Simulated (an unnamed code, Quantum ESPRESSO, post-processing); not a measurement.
# Charging W(110), 4 layers, one monolayer of Cl on longbridge sites, part 4 of 6

Aim: potential against charge for W(110), 4 layers, one monolayer of Cl on longbridge sites facing a metal electrode, and the capacitance that follows.

Quantum ESPRESSO 7.5; plane-wave DFT, PBE, GBRV ultrasoft pseudopotentials; geometry by the unnamed code with PAW datasets.

So far. Step 6 (SCF with pw.x: charge 0.0106 e): The electrode's potential over the Fermi level goes from 4.572 to 5.689 eV, the far face's from 4.911 to 4.916 eV. Step 7 (Self-consistent run: charge 0.0212 e): The electrode's potential over the Fermi level goes from 5.689 to 6.813 eV, the far face's from 4.916 to 4.912 eV.

## (8) SCF with pw.x: charge 0.0424 e

Contents of q5.in:

```
&control
  prefix = 'q5'
  outdir = './out'
  pseudo_dir = './pseudo'
  calculation = 'scf'
  tprnfor = .true.
/
&system
  ibrav = 0
  nat = 5
  ntyp = 2
  ecutwfc = 40
  ecutrho = 200
  occupations = 'smearing'
  smearing = 'mv'
  degauss = 0.02
  assume_isolated = 'esm'
  esm_bc = 'bc3'
  tot_charge = 0.0424
/
&electrons
  conv_thr = 1e-08
  mixing_beta = 0.4
  electron_maxstep = 120
  mixing_mode = 'local-TF'
  startingpot = 'file'
/
ATOMIC_SPECIES
  W   183.8400  w_pbe_v1.2.uspp.F.UPF
  Cl  35.4500  cl_pbe_v1.4.uspp.F.UPF
CELL_PARAMETERS angstrom
  2.23445742850000 -1.58000000000000 0.00000000000000
  2.23445742850000 1.58000000000000 0.00000000000000
  0.00000000000000 0.00000000000000 24.70337228560000
ATOMIC_POSITIONS crystal
  W   0.000000000000 0.000000000000 -0.057664045120
  W   0.500000000000 0.500000000000 0.032787469080
  W   -0.000000000000 0.000000000000 0.124380683979
  W   0.500000000000 0.500000000000 0.215303411980
  Cl  0.000000000000 -0.000000000000 0.295890629408
K_POINTS automatic
  10 10 1 0 0 0
```

The run is started by

```
$ cp -r out/q4.save out/q5.save
$ OMP_NUM_THREADS=1 mpirun -n 2 pw.x -nk 2 -in q5.in > q5.out
```

The program printed:

```text
[banner, memory and clock lines left out]
Program PWSCF v.7.5 starts
[...]
Message from routine setup:
[...]
number of electrons       =        62.96
     number of Kohn-Sham states=           38
     kinetic-energy cutoff     =      40.0000  Ry
     charge density cutoff     =     200.0000  Ry
[...]
number of k points=    31  Marzari-Vanderbilt smearing, width (Ry)=  0.0200
[...]
Dense  grid:    56249 G-vectors     FFT dimensions: (  24,  24, 216)
[...]
The initial density is read from file :
[...]
negative rho (up, down):  2.807E-01 0.000E+00
     Starting wfcs are   56 randomized atomic wfcs
[...]
negative rho (up, down):  2.816E-01 0.000E+00
[...]
estimated scf accuracy    <       8.79359915 Ry
[...]
negative rho (up, down):  2.824E-01 0.000E+00
[...]
estimated scf accuracy    <       0.62922094 Ry
[...]
negative rho (up, down):  2.824E-01 0.000E+00
[...]
estimated scf accuracy    <       0.06417705 Ry
[...]
negative rho (up, down):  2.826E-01 0.000E+00
[...]
estimated scf accuracy    <       0.06245613 Ry
[...]
negative rho (up, down):  2.826E-01 0.000E+00
[...]
estimated scf accuracy    <       0.04397479 Ry
[...]
negative rho (up, down):  2.814E-01 0.000E+00
[...]
estimated scf accuracy    <       0.01668166 Ry
[...]
negative rho (up, down):  2.810E-01 0.000E+00
[...]
estimated scf accuracy    <       0.01852581 Ry
[...]
negative rho (up, down):  2.798E-01 0.000E+00
[...]
estimated scf accuracy    <       0.00420119 Ry
[...]
negative rho (up, down):  2.797E-01 0.000E+00
[...]
estimated scf accuracy    <       0.00801176 Ry
[...]
negative rho (up, down):  2.797E-01 0.000E+00
[...]
estimated scf accuracy    <       0.00642376 Ry
[...]
negative rho (up, down):  2.797E-01 0.000E+00
[...]
estimated scf accuracy    <       0.00715859 Ry
[...]
negative rho (up, down):  2.799E-01 0.000E+00
[...]
estimated scf accuracy    <       0.00553917 Ry
[...]
negative rho (up, down):  2.800E-01 0.000E+00
[...]
estimated scf accuracy    <       0.00225113 Ry
[...]
negative rho (up, down):  2.800E-01 0.000E+00
[...]
estimated scf accuracy    <       0.00473351 Ry
[...]
negative rho (up, down):  2.802E-01 0.000E+00
[...]
estimated scf accuracy    <       0.00154838 Ry
[...]
negative rho (up, down):  2.801E-01 0.000E+00
[...]
estimated scf accuracy    <       0.00028125 Ry
[...]
negative rho (up, down):  2.801E-01 0.000E+00
[...]
estimated scf accuracy    <       0.00011948 Ry
[...]
negative rho (up, down):  2.801E-01 0.000E+00
[...]
estimated scf accuracy    <       0.00014832 Ry
[...]
negative rho (up, down):  2.801E-01 0.000E+00
[...]
estimated scf accuracy    <       0.00026469 Ry
[...]
negative rho (up, down):  2.803E-01 0.000E+00
[...]
estimated scf accuracy    <       0.00005535 Ry
[...]
negative rho (up, down):  2.803E-01 0.000E+00
[...]
estimated scf accuracy    <       0.00186641 Ry
[...]
negative rho (up, down):  2.802E-01 0.000E+00
[...]
estimated scf accuracy    <       0.00026601 Ry
[...]
negative rho (up, down):  2.803E-01 0.000E+00
[...]
estimated scf accuracy    <       0.00017183 Ry
[...]
negative rho (up, down):  2.806E-01 0.000E+00
[...]
estimated scf accuracy    <       0.00013236 Ry
[...]
negative rho (up, down):  2.807E-01 0.000E+00
[...]
estimated scf accuracy    <       0.00002309 Ry
[...]
negative rho (up, down):  2.808E-01 0.000E+00
[...]
estimated scf accuracy    <       0.00002855 Ry
[...]
negative rho (up, down):  2.808E-01 0.000E+00
[...]
estimated scf accuracy    <       0.00002269 Ry
[...]
negative rho (up, down):  2.809E-01 0.000E+00
[...]
estimated scf accuracy    <       0.00001108 Ry
[...]
negative rho (up, down):  2.809E-01 0.000E+00
[...]
estimated scf accuracy    <       0.00000053 Ry
[...]
negative rho (up, down):  2.809E-01 0.000E+00
[...]
estimated scf accuracy    <       0.00000160 Ry
[...]
negative rho (up, down):  2.809E-01 0.000E+00
[...]
estimated scf accuracy    <       0.00000139 Ry
[...]
negative rho (up, down):  2.809E-01 0.000E+00
[...]
estimated scf accuracy    <       0.00000154 Ry
[...]
negative rho (up, down):  2.809E-01 0.000E+00
[...]
estimated scf accuracy    <       0.00000279 Ry
[...]
negative rho (up, down):  2.809E-01 0.000E+00
[...]
estimated scf accuracy    <       0.00000192 Ry
[...]
negative rho (up, down):  2.809E-01 0.000E+00
[...]
estimated scf accuracy    <       0.00000203 Ry
[...]
negative rho (up, down):  2.809E-01 0.000E+00
[...]
estimated scf accuracy    <       0.00000203 Ry
[...]
negative rho (up, down):  2.809E-01 0.000E+00
[...]
estimated scf accuracy    <       0.00000207 Ry
[...]
negative rho (up, down):  2.809E-01 0.000E+00
[...]
estimated scf accuracy    <       0.00000199 Ry
[...]
negative rho (up, down):  2.809E-01 0.000E+00
[...]
estimated scf accuracy    <       0.00000112 Ry
[...]
negative rho (up, down):  2.809E-01 0.000E+00
[...]
estimated scf accuracy    <       0.00000075 Ry
[...]
negative rho (up, down):  2.809E-01 0.000E+00
[...]
estimated scf accuracy    <       0.00000015 Ry
[...]
negative rho (up, down):  2.809E-01 0.000E+00
[...]
estimated scf accuracy    <       0.00000005 Ry
[...]
negative rho (up, down):  2.809E-01 0.000E+00
[...]
estimated scf accuracy    <       0.00000010 Ry
[...]
negative rho (up, down):  2.809E-01 0.000E+00
[...]
estimated scf accuracy    <       0.00000001 Ry
[...]
negative rho (up, down):  2.809E-01 0.000E+00
[...]
the Fermi energy is    -9.0765 ev
!    total energy              =    -669.64970775 Ry
     estimated scf accuracy    <          3.9E-09 Ry
     smearing contrib. (-TS)   =      -0.00014523 Ry
     internal energy E=F+TS    =    -669.64956252 Ry
[...]
one-electron contribution =  -60703.63866359 Ry
     hartree contribution      =   30319.97262488 Ry
     xc contribution           =    -174.36755273 Ry
     ewald contribution        =   29888.38402892 Ry
     convergence has been achieved in  45 iterations
     negative rho (up, down):  2.809E-01 0.000E+00
[...]
Total force =     0.023659     Total SCF correction =     0.000221
[...]
```

Read from the output:

```
Fermi energy                                                   : -9.076 eV
slope of the potential above                                   : 1.088 eV/Å
vacuum line at the upper end of the cell, over the Fermi level : 9.077 eV
```

The electrode's potential over the Fermi level goes from 6.813 to 9.077 eV, the far face's from 4.912 to 4.912 eV.

Gauss's law asks for a slope of 180.95 q/A = 1.087 eV/Å in the gap; the run gives 1.088.

Each curve counts from the Fermi level of its own run.

The potential energy (potential at -0.0212 e) oscillates, so the rows of the table below give means over windows of 2.29 Å about each position, cut where the curve ends. Its maxima inside the range that stand out by 2 % of the span (Å: eV): -0.3: -2.76, 1.9: -2.68, 4.2: -2.83, 6.5: -3.46, 9.0: 3.96. Its minima: -1.4: -15.2, 0.8: -15.8, 3.1: -15.8, 5.4: -15.9, 7.3: -20.8.

The runs together. Table of potential energy by z; means over each step:

```
 z (Å)  potential at -0.0212 e (eV)  potential at -0.0106 e (eV)  potential at 0 e (eV)  potential at 0.0106 e (eV)  potential at 0.0212 e (eV)  potential at 0.0424 e (eV)
-11.21                         4.91                         4.92                   4.91                        4.92                        4.91                        4.91
 -8.91                         4.91                         4.91                   4.91                        4.92                        4.91                        4.91
 -6.62                         4.90                         4.91                   4.91                        4.92                        4.91                        4.91
 -4.33                         4.72                         4.73                   4.72                        4.73                        4.72                        4.72
 -2.04                        -6.76                        -6.75                  -6.75                       -6.75                       -6.75                       -6.75
  0.25                        -9.69                        -9.68                  -9.68                       -9.68                       -9.68                       -9.68
  2.54                        -9.64                        -9.63                  -9.63                       -9.63                       -9.63                       -9.63
  4.83                        -9.88                        -9.88                  -9.88                       -9.89                       -9.89                       -9.89
  7.12                        -8.95                        -8.93                  -8.90                       -8.88                       -8.85                       -8.80
  9.41                         3.61                         3.94                   4.26                        4.59                        4.93                        5.62
 11.70                         2.88                         3.72                   4.57                        5.43                        6.29                        8.04
```

## (9) Potential against charge, and the capacitance

Numbers from this step:

* mean capacitance (straight-line fit): 2.148 μF/cm²
* effective gap ε₀/C: 4.121 Å

The electrode's potential less the Fermi level by charge of the slab:

```
charge of the slab (1e13 e/cm²)  electrode's potential less the Fermi level (eV)
                          -3.00                                             2.36
                          -1.50                                             3.46
                           0.00                                             4.57
                           1.50                                             5.69
                           3.00                                             6.81
                           6.00                                             9.08
```

Differential capacitance against charge of the slab:

```
charge of the slab (1e13 e/cm²)  differential capacitance (μF/cm²)
                          -2.25                               2.18
                          -0.75                               2.17
                           0.75                               2.15
                           2.25                               2.14
                           4.50                               2.13
```

(Continued in part 5 of 6.)

[Logs are printed without paths, hosts, clocks, repeated set-up lines and the standing remarks that a program may print on its own settings, such as how far it seeks lower states.]

[Hosts, paths, dates, database ids (printed as entryN), source tags and the programs' standing remarks are cut or masked in the printed files.]

[Maps of the electrostatic potential energy from the unnamed code leave out the sawtooth potential of an applied field or a dipole correction, so their vacuum need not be flat; planar profiles and work functions include it.]
